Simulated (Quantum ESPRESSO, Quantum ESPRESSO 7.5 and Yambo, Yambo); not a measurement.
## ZrS2 (1T monolayer): G0W0 with Yambo, start to end

How does a plane-wave GW calculation on ZrS2 (1T monolayer) run from the first input to the gap?

Program: Quantum ESPRESSO 7.5 and Yambo 5.3.0. Level of theory: PBE and many-body steps on it, plane waves. Results are calculated unless marked as measured.

Most raw output is cut from this account.

### 1. Starting point

The cell holds 3 atoms: 1 Zr and 2 S. Cell: a = 3.686 Å, b = 3.686 Å, c = 16.000 Å, α = 90.0°, β = 90.0°, γ = 120.0°. Vacuum lies along c.

The structure was relaxed with PBE. The runs that relaxed it are not among those shown.

### 2. Ground state

This step: Quantum ESPRESSO 7.5; DFT, PBE, plane waves, norm-conserving pseudopotentials.

The ground-state density comes first.

Contents of pw.in:

```
&control
  calculation = 'scf'
  prefix = 'x'
  outdir = 'o'
  pseudo_dir = 'pseudo'
/
&system
  ibrav = 0
  nat = 3
  ntyp = 2
  ecutwfc = 58.0
  nbnd = 17
  force_symmorphic = .true.
/
&electrons
  conv_thr = 1e-10
  electron_maxstep = 80
  mixing_beta = 0.5
/
ATOMIC_SPECIES
  Zr 91.224 Zr.upf
  S 32.06 S.upf
CELL_PARAMETERS angstrom
  3.6856801499 0.0000000000 0.0000000000
  -1.8428400750 3.1918926401 0.0000000000
  0.0000000000 0.0000000000 16.0000000000
ATOMIC_POSITIONS crystal
  Zr 0.0000000000 0.0000000000 0.5000000000
  S 0.3333333333 0.6666666667 0.5905314995
  S 0.6666666667 0.3333333333 0.4094685005
K_POINTS automatic
  9 9 1 0 0 0
```

Run with:

```sh
OMP_NUM_THREADS=1 mpirun -n 4 pw.x -nk 4 -in pw.in > pw.out
```

Run time: 17 s. Hardware: 4 MPI ranks of Intel Xeon Platinum 8375C at 2.90GHz (Ice Lake), shared host; peak memory 0.46 GiB.

This step gave:

```
total energy               : -1982.7846 eV
gap                        : 1.217 eV
k of the valence top       : 0, 0, 0
k of the conduction bottom : 0, 0.4444, 0
least direct gap           : 1.688 eV
```

The gap is indirect, with the least direct gap 0.47 eV higher.

### 3. Bands along the symmetry lines

Levels along a band path, at the cheap level, show where the edges lie and whether the meshes to come will hold them.

Contents of pw.in:

```
&control
  calculation = 'bands'
  prefix = 'x'
  outdir = 'o'
  pseudo_dir = 'pseudo'
/
&system
  ibrav = 0
  nat = 3
  ntyp = 2
  ecutwfc = 58.0
  nbnd = 18
  force_symmorphic = .true.
/
&electrons
  conv_thr = 1e-9
  electron_maxstep = 80
  diago_full_acc = .true.
  diago_thr_init = 5e-6
/
ATOMIC_SPECIES
  Zr 91.224 Zr.upf
  S 32.06 S.upf
CELL_PARAMETERS angstrom
  3.6856801499 0.0000000000 0.0000000000
  -1.8428400750 3.1918926401 0.0000000000
  0.0000000000 0.0000000000 16.0000000000
ATOMIC_POSITIONS crystal
  Zr 0.0000000000 0.0000000000 0.5000000000
  S 0.3333333333 0.6666666667 0.5905314995
  S 0.6666666667 0.3333333333 0.4094685005
K_POINTS crystal
  25
  0.00000000 0.00000000 0.00000000 1
  0.06250000 0.00000000 0.00000000 1
  0.12500000 0.00000000 0.00000000 1
  0.18750000 0.00000000 0.00000000 1
  0.25000000 0.00000000 0.00000000 1
  0.31250000 0.00000000 0.00000000 1
  0.37500000 0.00000000 0.00000000 1
  0.43750000 0.00000000 0.00000000 1
  0.50000000 0.00000000 0.00000000 1
  0.47916667 0.04166667 0.00000000 1
  0.45833333 0.08333333 0.00000000 1
  0.43750000 0.12500000 0.00000000 1
  0.41666666 0.16666666 0.00000000 1
  0.39583333 0.20833333 0.00000000 1
  0.37500000 0.25000000 0.00000000 1
  0.35416666 0.29166666 0.00000000 1
  0.33333333 0.33333333 0.00000000 1
  0.29166666 0.29166666 0.00000000 1
  0.25000000 0.25000000 0.00000000 1
  0.20833333 0.20833333 0.00000000 1
  0.16666666 0.16666666 0.00000000 1
  0.12500000 0.12500000 0.00000000 1
  0.08333333 0.08333333 0.00000000 1
  0.04166667 0.04166667 0.00000000 1
  0.00000000 0.00000000 0.00000000 1
```

Run time: 11 s. Hardware: 4 MPI ranks; peak memory 0.36 GiB; 42 s of CPU time.

This step gave:

* gap: 1.195 eV
* k of the valence top: 0, 0, 0
* k of the conduction bottom: 0.5, 0, 0
* least direct gap: 1.688 eV

The gap is 1.195 eV, −0.022 eV from the run before at this level.

Electronic bands along the path, in eV, zero at the top of the highest filled band:

| point | band 9 | band 10 | band 11 | band 12 | band 13 | band 14 | band 15 | band 16 |
| --- | --- | --- | --- | --- | --- | --- | --- | --- |
| Γ | -2.60 | -0.78 | 0.00 | 0.00 | 1.69 | 1.69 | 2.63 | 5.22 |
| halfway | -2.35 | -2.19 | -0.84 | -0.41 | 1.54 | 2.83 | 3.24 | 4.57 |
| M | -2.36 | -2.17 | -1.11 | -0.93 | 1.20 | 3.36 | 3.64 | 5.57 |
| halfway | -2.15 | -2.06 | -1.74 | -1.18 | 1.86 | 3.30 | 3.36 | 5.07 |
| K | -3.04 | -1.76 | -1.76 | -1.51 | 2.38 | 3.16 | 3.16 | 5.30 |
| halfway | -2.60 | -1.91 | -1.48 | -0.45 | 2.12 | 2.39 | 3.51 | 4.58 |
| Γ | -2.60 | -0.78 | 0.00 | 0.00 | 1.69 | 1.69 | 2.63 | 5.22 |

### 4. Empty states on the mesh, 6×6×1 mesh, 100 bands

The sums over transitions need many empty states on a uniform mesh; this step solves for them.

Contents of pw.in:

```
&control
  calculation = 'nscf'
  prefix = 'x'
  outdir = 'o'
  pseudo_dir = 'pseudo'
/
&system
  ibrav = 0
  nat = 3
  ntyp = 2
  ecutwfc = 58.0
  nbnd = 100
  force_symmorphic = .true.
/
&electrons
  conv_thr = 1e-9
  electron_maxstep = 80
  diago_full_acc = .true.
  diago_thr_init = 5e-6
/
ATOMIC_SPECIES
  Zr 91.224 Zr.upf
  S 32.06 S.upf
CELL_PARAMETERS angstrom
  3.6856801499 0.0000000000 0.0000000000
  -1.8428400750 3.1918926401 0.0000000000
  0.0000000000 0.0000000000 16.0000000000
ATOMIC_POSITIONS crystal
  Zr 0.0000000000 0.0000000000 0.5000000000
  S 0.3333333333 0.6666666667 0.5905314995
  S 0.6666666667 0.3333333333 0.4094685005
K_POINTS automatic
  6 6 1 0 0 0
```

It took 18 s on 4 MPI ranks; peak memory 0.62 GiB; 72 s of CPU time.

Numbers from this step:

```yaml
gap: 1.195 eV
k_of_the_valence_top: 0, 0, 0
k_of_the_conduction_bottom: 0, -0.5, 0
least_direct_gap: 1.688 eV
k_points_computed: 7
lowest_point_of_the_top_converged_band_above_the_valence_top: 34.38 eV
```

On this mesh the gap is 1.195 eV.

### 5. Conversion and set-up

This step: Yambo 5.3.0; conversion and set-up on PBE, plane waves, norm-conserving pseudopotentials.

The states are converted to the many-body program's format and the q mesh is built.

Run with:

```sh
(cd o/x.save; p2y > p2y.log; mv SAVE ../..); yambo > setup.log
```

### 6. Screening and self-energy, 6×6×1 mesh, 100 bands, screening to 108.8 eV

G0W0 replaces the xc potential by the self-energy, built once from these orbitals. Only a window of levels is corrected, while the sums run over the empty bands that the input names.

This step: G0W0 on PBE, plane waves, norm-conserving pseudopotentials.

Contents of gw1.in:

```
HF_and_locXC
gw0
dyson
ppa
em1d
rim_cut
rim_w
RandQpts= 3000000
RandGvec= 100 RL
CUTGeo= "slab z"
RandGvecW= 9 RL
EXXRLvcs= 58 Ry
VXCRLvcs= 232 Ry
Chimod= "HARTREE"
% BndsRnXp
 1 | 100 |
%
NGsBlkXp= 8 Ry
% LongDrXp
 1 | 1 | 0 |
%
% GbndRnge
 1 | 100 |
%
DysSolver= "n"
ExtendOut
PPAPntXp= 27.21138 eV
% QPkrange
 1 | 7 | 5 | 17 |
%
```

Run with:

```sh
OMP_NUM_THREADS=1 mpirun -n 4 yambo -F gw1.in -J gw1 -C gw1 > gw1.log
```

This step gave:

```yaml
g0w0_gap_on_the_mesh: 2.691 eV
starting_gap_on_the_mesh: 1.195 eV
k_of_the_valence_top: 0, 0, 0
k_of_the_conduction_bottom: 0, -0.5, 0
least_direct_g0w0_gap_on_the_computed_points: 3.395 eV
z_at_the_valence_top: 0.7468
z_at_the_conduction_bottom: 0.7579
```

The gap on the mesh goes from 1.20 eV to 2.69 eV, a correction of +1.50 eV. The start differs from the 1.22 eV found before because the two sample other k points.

Limits: finite bands, cutoff and mesh; no spin-orbit coupling. v1 is the top filled band, c1 the lowest empty one. The levels before and after the correction (eV, zero at the valence-band top of each column):

|  | conduction bottom | valence top |
| --- | --- | --- |
| Kohn-Sham | 1.20 | 0.00 |
| G0W0 | 2.69 | 0.00 |

```csv
,level,energy (eV)
Kohn-Sham,Γ v3,-0.783
Kohn-Sham,Γ v2-v1,0.000
Kohn-Sham,Γ c1-c2,1.688
Kohn-Sham,Γ c3,2.629
Kohn-Sham,(0 -0.5 0) v3,-2.170
Kohn-Sham,(0 -0.5 0) v2,-1.110
Kohn-Sham,(0 -0.5 0) v1,-0.926
Kohn-Sham,(0 -0.5 0) c1,1.195
Kohn-Sham,(0 -0.5 0) c2,3.358
Kohn-Sham,(0 -0.5 0) c3,3.638
G0W0,Γ v3,-0.967
G0W0,Γ v2-v1,0.000
G0W0,Γ c1-c2,3.395
G0W0,Γ c3,4.282
G0W0,(0 -0.5 0) v3,-2.238
G0W0,(0 -0.5 0) v2,-1.278
G0W0,(0 -0.5 0) v1,-1.031
G0W0,(0 -0.5 0) c1,2.691
G0W0,(0 -0.5 0) c2,5.293
G0W0,(0 -0.5 0) c3,5.543
```

### 7. Where the time went

Times are wall times on the hardware named with each run, good to a factor of about two.

```
                          step    time  memory (GiB)
                  ground state    17 s          0.46
bands along the symmetry lines    11 s          0.36
      empty states on the mesh    18 s          0.62
```

### 8. What came out

```
PBE gap              : 1.20 eV, indirect
G0W0 gap on the mesh : 2.69 eV
GW settings          : 6×6×1 mesh, 100 bands, screening to 108.8 eV, Godby-Needs plasmon pole
known limits         : not at the basis limit; no spin-orbit coupling
```

In words: G0W0 moves the gap on the mesh from 1.20 eV to 2.69 eV (+1.50 eV), with Z of 0.75 and 0.76 at the edges. The dearest step here is «screening and self-energy». Bands and cutoff are finite, so the gap is not at the basis limit. The miss can reach some tenths of an eV and take either sign; the mesh is an error of its own. The many-body steps are scalar-relativistic: spin-orbit coupling is not in them.

[Paths, hosts, dates, memory and timing lines, banners, echoed tables and standing remarks are left out of the program output.]

[Logs are printed without paths, hosts, clocks, repeated set-up lines and the standing remarks that a program may print on its own settings, such as how far it seeks lower states.]

[Runs of the session that timed out or met a known fault of the program may be left out.]

[Hosts, paths, dates, database ids (printed as entryN), source tags and the programs' standing remarks are cut or masked in the printed files.]
